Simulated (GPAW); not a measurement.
# 2H-MoSTe monolayer: simulated STM images

Aim: Tersoff-Hamann images of 2H-MoSTe monolayer at several biases.

Calculated with GPAW 26.7.0; GPAW, PAW setups; layer in a repeated cell with vacuum, relaxation of atoms and in-plane cell, in the first sound run; inputs show where later runs differ.

**1. Starting point**

The cell holds 3 atoms: 1 Te, 1 Mo and 1 S. Cell: a = 3.365 Å, b = 3.365 Å, c = 19.499 Å, α = 90.0°, β = 90.0°, γ = 120.0°. Vacuum lies along c.

**2. Relaxation**

Forces are removed first; all later runs use this geometry.

File run.py:

```python
import json
import numpy as np
from ase import Atoms
from ase.filters import FrechetCellFilter
from ase.optimize import BFGS
from gpaw import GPAW, PW

slab = Atoms(
    ['Te', 'Mo', 'S'],
    positions=[
        [-0.00000, 1.94278, 8.00000],
        [0.00000, 0.00000, 9.99684],
        [-0.00000, 1.94278, 11.49935]],
    cell=[[3.365, 0.0, 0.0], [-1.6825, 2.91418, 0.0], [0.0, 0.0, 19.4994]],
    pbc=[True, True, True])

slab.calc = GPAW(mode=PW(600), xc='PBE', kpts={'size': (9, 9, 1), 'gamma': True},
                 occupations={'name': 'fermi-dirac', 'width': 0.05}, nbands='160%',
                 convergence={'density': 1e-05}, maxiter=200,
                 symmetry={'tolerance': 1e-3}, txt='slab.txt')
result = {}
# The in-plane cell is free; stress needs a cell that repeats along all three vectors
path = []
opt = BFGS(FrechetCellFilter(slab, mask=[1, 1, 0, 0, 0, 1]), maxstep=0.2)
opt.attach(lambda: path.append((slab.get_potential_energy(), slab.positions.tolist(), slab.get_forces().tolist())))
result['relaxed'] = bool(opt.run(fmax=0.02, steps=45))
result['path'] = path
result['cell'] = slab.cell.tolist()
print('in-plane lattice', slab.cell.cellpar().round(4)[[0, 1, 5]])
energy = slab.get_potential_energy()
fermi = slab.calc.get_fermi_level()
v = slab.calc.get_electrostatic_potential().mean((0, 1)) - fermi
n = slab.calc.get_pseudo_density().mean((0, 1))
L = slab.cell[2, 2]
z = np.arange(len(v)) * L / len(v)
low, high = slab.positions[:, 2].min(), slab.positions[:, 2].max()
below, above = np.interp([low - 5.8, high + 5.8], z, v)
slopes = [np.interp(x, z, np.gradient(v, z)) for x in (low - 5.8, high + 5.8)]
eps = np.array([[slab.calc.get_eigenvalues(k, s) for k in range(len(slab.calc.get_ibz_k_points()))]
                for s in range(slab.calc.get_number_of_spins())]) - fermi
top, bottom = eps[eps < 0].max(), eps[eps > 0].min()
dipole = slab.get_dipole_moment()[2]
print(f'energy {energy:.4f} eV, Fermi level {fermi:.4f} eV, dipole {dipole:.5f} e A')
print(f'potential 5.8 A off the faces, from the Fermi level: lower {below:.4f} eV, upper {above:.4f} eV')
print(f'slope of the potential there: lower {slopes[0]:.5f}, upper {slopes[1]:.5f} eV/A')
print(f'nearest levels on the mesh: {top:.4f} and {bottom:.4f} eV')
print('magnetic moment', round(slab.get_magnetic_moment(), 3))
result.update(energy=energy, fermi=fermi, dipole=dipole, below=below, above=above, slopes=slopes, edges=[top, bottom],
              z=z.tolist(), v=v.tolist(), n=n.tolist(), positions=slab.positions.tolist(),
              forces=slab.get_forces(apply_constraint=False).tolist(), moments=slab.get_magnetic_moments().tolist())
json.dump(result, open('result.json', 'w'))
```

Started as:

```console
> OMP_NUM_THREADS=1 OPENBLAS_NUM_THREADS=1 python run.py
```

Output:

```text
Step          Energy          fmax
BFGS:    0      -20.070312        1.070922
BFGS:    1      -20.095435        0.832614
BFGS:    2      -20.128555        0.254253
BFGS:    3      -20.130336        0.135161
BFGS:    4      -20.131443        0.084632
BFGS:    5      -20.132426        0.101193
BFGS:    6      -20.132986        0.096275
BFGS:    7      -20.133382        0.042407
BFGS:    8      -20.133458        0.012092
in-plane lattice [  3.3626   3.3626 120.    ]
energy -20.1335 eV, Fermi level -0.2018 eV, dipole -0.11193 e A
potential 5.8 A off the faces, from the Fermi level: lower 4.3818 eV, upper 4.8607 eV
slope of the potential there: lower -0.10576, upper -0.10585 eV/A
nearest levels on the mesh: -0.5102 and 0.5164 eV
magnetic moment 0.0
```

Wall time 3 min (1 thread of Arm Neoverse V2, shared host); peak memory 0.32 GiB.

Numbers from this step:

```yaml
dipole_along_the_normal: -0.1119 e·Å
levels_nearest_the_fermi_level_on_the_mesh: -0.5102, 0.5164 eV from the Fermi level
```

The electrostatic potential energy of an electron (without an applied field's), less the Fermi level, planar mean by z:

```
z (Å)  electrostatic potential energy of an electron (without an applied field's), less the Fermi level, planar mean (eV)
  0.0                                                                                                                4.62
  0.5                                                                                                                4.57
  1.0                                                                                                                4.52
  1.5                                                                                                                4.46
  2.0                                                                                                                4.41
  2.5                                                                                                                4.36
  3.0                                                                                                                4.31
  3.5                                                                                                                4.25
  4.0                                                                                                                4.20
  4.5                                                                                                                4.14
  5.0                                                                                                                4.08
  5.5                                                                                                                3.99
  6.0                                                                                                                3.78
  6.5                                                                                                                3.07
  7.0                                                                                                               0.354
  7.5                                                                                                               -9.03
  8.0                                                                                                               -23.7
  8.5                                                                                                               -14.3
  9.0                                                                                                               -4.77
  9.5                                                                                                               -10.9
 10.0                                                                                                               -20.1
 10.5                                                                                                               -9.90
 11.0                                                                                                               -8.29
 11.5                                                                                                               -16.4
 12.0                                                                                                               -2.40
 12.5                                                                                                                3.64
 13.0                                                                                                                4.95
 13.5                                                                                                                5.18
 14.0                                                                                                                5.19
 14.5                                                                                                                5.15
 15.0                                                                                                                5.10
 15.5                                                                                                                5.05
 16.0                                                                                                                4.99
 16.5                                                                                                                4.94
 17.0                                                                                                                4.89
 17.5                                                                                                                4.83
 18.0                                                                                                                4.78
 18.5                                                                                                                4.73
 19.0                                                                                                                4.68
```

Table of pseudo valence density, planar mean by z:

z (Å), pseudo valence density, planar mean (e/Å³) and a bar from the least value:
```
     0.00       0.00 
     0.52       0.00 
     1.04       0.00 
     1.57       0.00 
     2.09       0.00 
     2.61       0.00 
     3.13       0.00 
     3.66       0.00 
     4.18       0.00 
     4.70       0.00 
     5.22       0.00 
     5.75       0.00 
     6.27       0.02 
     6.79       0.08 ##
     7.31       0.27 ######
     7.83       0.22 #####
     8.36       0.28 ######
     8.88       0.37 ########
     9.40       0.50 ##########
     9.92       1.43 ##############################
    10.45       0.68 ##############
    10.97       0.48 ##########
    11.49       0.36 #######
    12.01       0.30 ######
    12.54       0.08 ##
    13.06       0.02 
    13.58       0.00 
    14.10       0.00 
    14.62       0.00 
    15.15       0.00 
    15.67       0.00 
    16.19       0.00 
    16.71       0.00 
    17.24       0.00 
    17.76       0.00 
    18.28       0.00 
    18.80       0.00 
    19.33       0.00
```

The relaxation lowered the energy of the cell by 0.0631 eV (energies extrapolated to zero smearing; the optimiser's log prints free energies). The largest force left on a free atom is 0.012 eV/Å.

**3. The slab's potential**

The work function is the vacuum plateau of the electrostatic potential less the Fermi level; a dipole layer lets the two faces have plateaus of their own.

This step: GPAW, PAW setups; slab in vacuum (GPAW 26.7.0).

The cell differs from the one that the last finished run ended in (c 19.499 → 19.373 Å).

File run.py:

```python
import json
import numpy as np
from ase import Atoms
from ase.dft.stm import STM
from gpaw import GPAW, PW

slab = Atoms(
    ['Te', 'Mo', 'S'],
    positions=[
        [0.00000, 1.94141, 8.00000],
        [-0.00000, 0.00000, 9.89988],
        [0.00000, 1.94141, 11.37313]],
    cell=[[3.36262, -0.0, 0.0], [-1.68131, 2.91212, 0.0], [0.0, 0.0, 19.3731]],
    pbc=[True, True, False])

slab.calc = GPAW(mode=PW(400), xc='PBE', kpts={'size': (9, 9, 1), 'gamma': True},
                 occupations={'name': 'fermi-dirac', 'width': 0.05}, nbands='160%',
                 convergence={'density': 1e-05}, maxiter=200,
                 poissonsolver={'dipolelayer': 'xy'},
                 symmetry={'tolerance': 1e-3}, txt='slab.txt')
result = {}
energy = slab.get_potential_energy()
fermi = slab.calc.get_fermi_level()
v = slab.calc.get_electrostatic_potential().mean((0, 1)) - fermi
n = slab.calc.get_pseudo_density().mean((0, 1))
L = slab.cell[2, 2]
z = np.arange(len(v)) * L / len(v)
low, high = slab.positions[:, 2].min(), slab.positions[:, 2].max()
below, above = np.interp([low - 5.8, high + 5.8], z, v)
slopes = [np.interp(x, z, np.gradient(v, z)) for x in (low - 5.8, high + 5.8)]
eps = np.array([[slab.calc.get_eigenvalues(k, s) for k in range(len(slab.calc.get_ibz_k_points()))]
                for s in range(slab.calc.get_number_of_spins())]) - fermi
top, bottom = eps[eps < 0].max(), eps[eps > 0].min()
dipole = slab.get_dipole_moment()[2]
print(f'energy {energy:.4f} eV, Fermi level {fermi:.4f} eV, dipole {dipole:.5f} e A')
print(f'potential 5.8 A off the faces, from the Fermi level: lower {below:.4f} eV, upper {above:.4f} eV')
print(f'slope of the potential there: lower {slopes[0]:.5f}, upper {slopes[1]:.5f} eV/A')
print(f'nearest levels on the mesh: {top:.4f} and {bottom:.4f} eV')
print('magnetic moment', round(slab.get_magnetic_moment(), 3))
result.update(energy=energy, fermi=fermi, dipole=dipole, below=below, above=above, slopes=slopes, edges=[top, bottom],
              z=z.tolist(), v=v.tolist(), n=n.tolist(), positions=slab.positions.tolist(),
              forces=slab.get_forces(apply_constraint=False).tolist(), moments=slab.get_magnetic_moments().tolist())

# Images need the states of the whole zone, up to time reversal
slab.calc = slab.calc.fixed_density(symmetry={'point_group': False}, txt='states.txt', nbands='220%',
                                    convergence={'bands': 'CBM+0.8'})
stm = STM(slab)
result['stm'] = []
for bias in [-0.5, 0.5]:
    height = high + 4.0
    current = stm.get_averaged_current(bias, height)
    x, y, h = stm.scan(bias, current)
    i, f = divmod(height / L * stm.ldos.shape[2], 1)
    I = abs((1 - f) * stm.ldos[:, :, int(i)] + f * stm.ldos[:, :, int(i) + 1])
    print(f'bias {bias} V: mean current at 4.0 A {current:.4e}, corrugation {np.ptp(h):.4f} A')
    result['stm'].append(dict(bias=bias, current=current, h=(h - high).tolist(), I=I.tolist()))
json.dump(result, open('result.json', 'w'))
```

Output:

```text
energy -20.0808 eV, Fermi level -0.1820 eV, dipole -0.07943 e A
potential 5.8 A off the faces, from the Fermi level: lower 3.9060 eV, upper 5.3684 eV
slope of the potential there: lower 0.00002, upper -0.00003 eV/A
nearest levels on the mesh: -0.5025 and 0.5108 eV
magnetic moment 0.0
bias -0.5 V: mean current at 4.0 A 0.0000e+00, corrugation 0.0000 A
bias 0.5 V: mean current at 4.0 A 0.0000e+00, corrugation 0.0000 A
```

It took 45 s on 1 thread; peak memory 0.31 GiB.

This step gave:

| Property | Result |
| --- | --- |
| dipole along the normal | -0.07943 e·Å |
| levels nearest the Fermi level on the mesh | -0.5025, 0.5108 eV from the Fermi level |
| upper work function | 5.368 eV |
| lower work function | 3.906 eV |
| upper ionisation energy | 5.871 eV |

Electrostatic potential energy of an electron (without an applied field's), less the Fermi level, planar mean against z:

z (Å), electrostatic potential energy of an electron (without an applied field's), less the Fermi level, planar mean (eV) and a bar from the least value:
```
        0        4.6 #############################
        1        3.9 #############################
        2        3.9 #############################
        3        3.9 #############################
        4        3.9 #############################
        5        3.9 ############################
        6        3.6 ############################
        7       -0.5 ########################
        8      -24.0 
        9       -4.7 ####################
       10      -19.5 #####
       11       -9.7 ###############
       12       -0.9 ########################
       13        5.1 ##############################
       14        5.4 ##############################
       15        5.4 ##############################
       16        5.4 ##############################
       17        5.4 ##############################
       18        5.4 ##############################
       19        5.3 ##############################
```

Pseudo valence density, planar mean against z:

z (Å), pseudo valence density, planar mean (e/Å³) and a bar from the least value:
```
     0.00       0.00 
     0.43       0.00 
     1.08       0.00 
     1.51       0.00 
     2.15       0.00 
     2.58       0.00 
     3.01       0.00 
     3.66       0.00 
     4.09       0.00 
     4.74       0.00 
     5.17       0.00 
     5.60       0.00 
     6.24       0.02 
     6.67       0.07 ##
     7.32       0.30 ######
     7.75       0.22 #####
     8.18       0.20 ####
     8.83       0.37 ########
     9.26       0.44 #########
     9.90       1.45 ##############################
    10.33       0.73 ###############
    10.98       0.48 ##########
    11.41       0.36 #######
    11.84       0.34 #######
    12.48       0.08 ##
    12.92       0.02 
    13.56       0.00 
    13.99       0.00 
    14.42       0.00 
    15.07       0.00 
    15.50       0.00 
    16.14       0.00 
    16.57       0.00 
    17.01       0.00 
    17.65       0.00 
    18.08       0.00 
    18.73       0.00 
    19.16       0.00
```

The layer is gapped, so the Fermi level lies somewhere inside the gap, set by smearing and numerics, and these work functions are no property of the material; the band edges below the vacuum level are. The potential is flat to 2.8e-5 eV/Å where it is read, so the vacuum is wide enough. At -0.5 and 0.5 V the search found no usable constant-current contour near the set height, since the window lies inside the gap and carries no current, so the printed corrugation is no image; it is left out.

**4. What came out**

```
work function, upper and lower face (Fermi level placed in the gap by the smearing) : 5.368 and 3.906 eV
ionisation energy from the upper face (highest filled level on the mesh)            : 5.87 eV
electron affinity from the upper face (lowest empty Kohn-Sham level on the mesh)    : 4.86 eV
dipole along the normal                                                             : -0.0794 e Å
```

In words: With plane waves and PBE the ionisation energy from the upper face is 5.87 eV and the Kohn-Sham electron affinity 4.86 eV. The two faces differ by 1.5 eV, the step that the slab's dipole makes (e p/(ε0 A) gives 1.5 eV), so the dipole layer is needed. The levels nearest the Fermi level on the mesh lie 1.01 eV apart, so the slab is gapped there: the smearing puts the Fermi level inside the gap, and from either face the ionisation energy is the work function plus 0.50 eV. Both are Kohn-Sham levels on the mesh, and semilocal gaps are too small, so the affinity tends to come out too large and the ionisation energy too small. With elements this heavy, spin-orbit coupling can move band edges by tenths of an eV. The relaxation of atoms and cell ran in a fully periodic cell without the dipole layer, so the atoms of this polar layer felt a small spurious field. The layer's cell and atoms come from the relaxation; spin-orbit coupling and temperature are left out.

[Logs are printed without paths, hosts, clocks, repeated set-up lines and the standing remarks that a program may print on its own settings, such as how far it seeks lower states.]

[Hosts, paths, dates, database ids (printed as entryN), source tags and the programs' standing remarks are cut or masked in the printed files.]
